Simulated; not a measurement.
# Band gap of PtS2/PtS2 (1T bilayer) from density functionals to GW, part 2 of 2

Wanted: a ladder of band gaps for PtS2/PtS2 (1T bilayer), from density functionals to G0W0.

Density functionals, hybrids and G0W0, plane waves, PAW. Known limits of the many-body steps: finite bands, screening cutoff and k mesh; no spin-orbit coupling in G0W0; no spin polarisation.

So far. Step 3 (PBE+SOC on the 6×6×1 mesh): Over mesh and listed points the gap is 1.362 eV, from k = (0.100, 0.100, 0.000) to k = (0.250, 0.000, 0.000). The least direct gap found is 1.495 eV, at k = (0.200, 0.000, 0.000). On the 6×6×1 mesh alone the same run gives 1.672 eV, so that mesh misses an edge of PBE+SOC: 1.672 − 1.362 = +0.310 eV.

**5. G0W0@PBE, 6×6×1 mesh, 642 empty bands, screening to 75 eV, PAW set soft_1 files**

G0W0 replaces the xc potential by a self-energy built once from the orbitals of the start. Levels are corrected in the window of bands that the input names, at points of the mesh.

This step: G0W0 on PBE, plane waves, PAW; PAW set soft_1.

input.yaml reads:

```yaml
crystal:
  lattice:
    - [3.5417747364, 0.0, 0.0]
    - [-1.7708873682, 3.0672668962, 0.0]
    - [0.0, 0.0, 40.1]
  atoms:
    - { symbol: Pt, position: [0.0, 0.0, 0.4256054526] }
    - { symbol: S, position: [0.3333333333, 0.6666666667, 0.4564877211] }
    - { symbol: S, position: [0.6666666667, 0.3333333333, 0.3946375626] }
    - { symbol: Pt, position: [0.6666666667, 0.3333333333, 0.5743945474] }
    - { symbol: S, position: [0.0, 0.0, 0.6053624374] }
    - { symbol: S, position: [0.3333333333, 0.6666666667, 0.5435122789] }
  periodic: [true, true, false]
kpoints:
  mp_grid: { grid: [6, 6, 1] }
hamiltonian:
  xc: pbe
  pseudopotentials: { kind: paw, paw: { folder: soft_1 } }
scf:
  occupations: { method: fixed }
  convergence: { dr2_threshold: 1.0e-10 }
gw:
  n_empty_bands: 642
  ecut_chi: 75.0
  qp_bands: [v2, c2]
  qp_kpoints: band_edges
  screening: { model: contour_deformation }
```

Run with:

```
$ dft run input.yaml --threads 4 --pin off --max-ram 17510MiB --backend cpu --events-out ev --progress --plain --runs-dir out
```

Numbers of over 12 decimals in the logs are rounded to 6 here.

The log of the run:

```text
[...]
Crystal: 6 atoms, lattice volume = 435.629 Å³
Basis set: ecut = 420 eV, 8445 PW (Γ)
Bands: 36, of which v1, the nominal top of the filled ones, is band 30 counted from 1 (29 counted from 0)
Symmetry: 12 space group operations
[...]
k-points: 7 of 36
[...]
1    32     -4.1917   -16.3680    -2.9091   -19.8702  0.7289    -3.5873    -3.5986  root
[...]
6    29     -7.0544   -25.6484     3.5609   -21.7728  0.7048    -7.3728    -7.3689  root
     6    30     -6.8501   -25.4455     3.3551   -21.8086  0.7105    -7.1346    -7.1318  root
     6    31     -4.2913   -16.5382    -3.1524   -20.3097  0.7248    -3.6598    -3.6722  root
     6    32     -4.1903   -16.1786    -3.2055   -19.9911  0.7236    -3.5709    -3.5832  root
[key lines of the parts left out:]
SCF converged after 12 iterations
Free energy (F): -28659.833967 eV
Fermi energy:    -6.038290 eV
```

The job ended after 7.2 min (4 threads of Arm Neoverse V2, shared host; peak memory 4.9 GiB).

Numbers from this step:

```yaml
bands_summed: 672
plane_waves_in_the_screening_matrix: 699
g0w0_gap_over_the_corrected_points: 2.480 eV
k_of_the_valence_top: 0, 0.1667, 0
k_of_the_conduction_bottom: 0, 0.1667, 0
starting_gap_on_the_mesh: 1.676 eV
z_at_the_valence_top: 0.7192
z_at_the_conduction_bottom: 0.7329
least_direct_g0w0_gap_over_the_corrected_points: 2.480 eV
```

Over 6 of 7 irreducible mesh points the G0W0 gap is 2.480 eV, direct, at k = (0.000, 0.167, 0.000). The PBE gap of this run on the mesh is 1.676 eV. The two states that bound the G0W0 gap lie that far apart at the start, so the correction of the gap is 2.480 − 1.676 = +0.804 eV.

**6. Gap and time by level**

Each gap is the least one over the points named; times are wall times on shared hosts, not benchmarks. A G0W0 time includes the run's own self-consistent start. Runs with listed points see these and the mesh alone, so an edge that moves elsewhere is missed. Rows marked * are further runs, not shown as steps, whose inputs differ from the G0W0 step on the same start in the columns given; solver thresholds can differ too.

| level | mesh | files, cutoff | bands summed, screening | points | gap (eV) | valence top | conduction bottom | least direct gap (eV) | time |
| --- | --- | --- | --- | --- | --- | --- | --- | --- | --- |
| PBE | 6×6×1 | soft_1 PAW, 420 eV | - | mesh and path | 1.340 | (0.100, 0.100, 0.000) | (0.250, 0.000, 0.000) | 1.493 | 5.6 s |
| PBE+SOC | 6×6×1 | soft_1 PAW, 420 eV | - | mesh and listed points | 1.362 | (0.100, 0.100, 0.000) | (0.250, 0.000, 0.000) | 1.495 | 24 s |
| HSE06 | 6×6×1 | soft_1 PAW, 420 eV | - | mesh and listed points | 2.137 | (0.100, 0.100, 0.000) | (0.250, 0.000, 0.000) | 2.281 | 2.2 min |
| G0W0@PBE* | 6×6×1 | soft_1 PAW, 420 eV | 289, 41 eV | 6 of 7 irreducible mesh points | 2.424 | (0.000, 0.167, 0.000) | (0.000, 0.167, 0.000) | 2.424 | 71 s |
| G0W0@PBE | 6×6×1 | soft_1 PAW, 420 eV | 672, 75 eV | 6 of 7 irreducible mesh points | 2.480 | (0.000, 0.167, 0.000) | (0.000, 0.167, 0.000) | 2.480 | 7.2 min |

**7. What came out**

| Property | Result |
| --- | --- |
| PBE, over mesh and path | 1.340 eV |
| PBE+SOC, over mesh and listed points | 1.362 eV |
| HSE06, over mesh and listed points | 2.137 eV |
| G0W0@PBE (672 bands, 6×6×1), over 6 of 7 irreducible mesh points | 2.480 eV |
| known limits | finite bands, screening cutoff and k mesh; no spin-orbit coupling in G0W0; no spin polarisation |

**Reading.** The rows run from 1.340 eV (PBE) to 2.480 eV (G0W0@PBE (672 bands, 6×6×1)). They differ in bands and screening cutoff of G0W0 and the points over which the gap was sought as well as in level, so only pairs that share these are like for like. PBE+SOC against PBE: 1.362 − 1.340 = +0.022 eV, with the same mesh, set of files (read in its fully relativistic form for the spin-orbit run) and cutoff, and both edges at the same k points. The spin-orbit run sees mesh and listed points alone, so its gap is an upper bound: the coupling can move an edge off these points, and the change over the zone, its sign included where it is small, is not known. HSE06 against PBE: 2.137 − 1.340 = +0.797 eV, with the same mesh, files and cutoff, and both edges at the same k points. G0W0@PBE (672 bands, 6×6×1) moves the gap of its own start on the mesh by 2.480 − 1.676 = +0.804 eV, between the same two levels. Over mesh and path, PBE puts the valence top at k = (0.100, 0.100, 0.000) and conduction bottom at k = (0.250, 0.000, 0.000), where no G0W0 correction was computed. The G0W0 gap over the whole zone is therefore not known from this run; at its settings it can only be equal to or under the 2.480 eV found, and no correction is carried over from another point. For the start itself the gap is 1.340 eV over mesh and path and 1.676 eV on the mesh of the G0W0 run. What spin-orbit coupling does to the G0W0 levels was not computed, so no sum with the G0W0 gap is formed. For G0W0@PBE: from 289 bands and 41 eV to 672 bands and 75 eV the gap moves by 2.480 − 2.424 = +0.056 eV; bands and screening cutoff rise together, so their parts are not told apart. Two runs can't test a law of convergence, so the limit is not known. The G0W0 runs are scalar-relativistic. The runs have no spin polarisation, and the cell holds Pt; whether a magnetic state lies lower is not shown here. Where d states form a band edge, one-shot GW is known to depend on its start; the orbital character of the edges was not analysed here. No pair of G0W0 runs that differ in the mesh alone is shown (6×6×1 is a supercell whose nearest images lie 21 Å apart), so the error from the mesh is not known here. G0W0 is shown with one set of atomic data (soft_1 PAW), so the error from the files is not known here.

[Paths, hosts, dates, memory and timing lines, banners, echoed tables and standing remarks are left out of the program output.]

[Logs are printed without paths, hosts, clocks, repeated set-up lines and the standing remarks that a program may print on its own settings, such as how far it seeks lower states.]

[Runs of the session that timed out or met a known fault of the program may be left out.]

[Cells called generated may have been cut or substituted from an entry of the Crystallography Open Database or the Materials Project.]

[Hosts, paths, dates, database ids (printed as entryN), source tags and the programs' standing remarks are cut or masked in the printed files.]
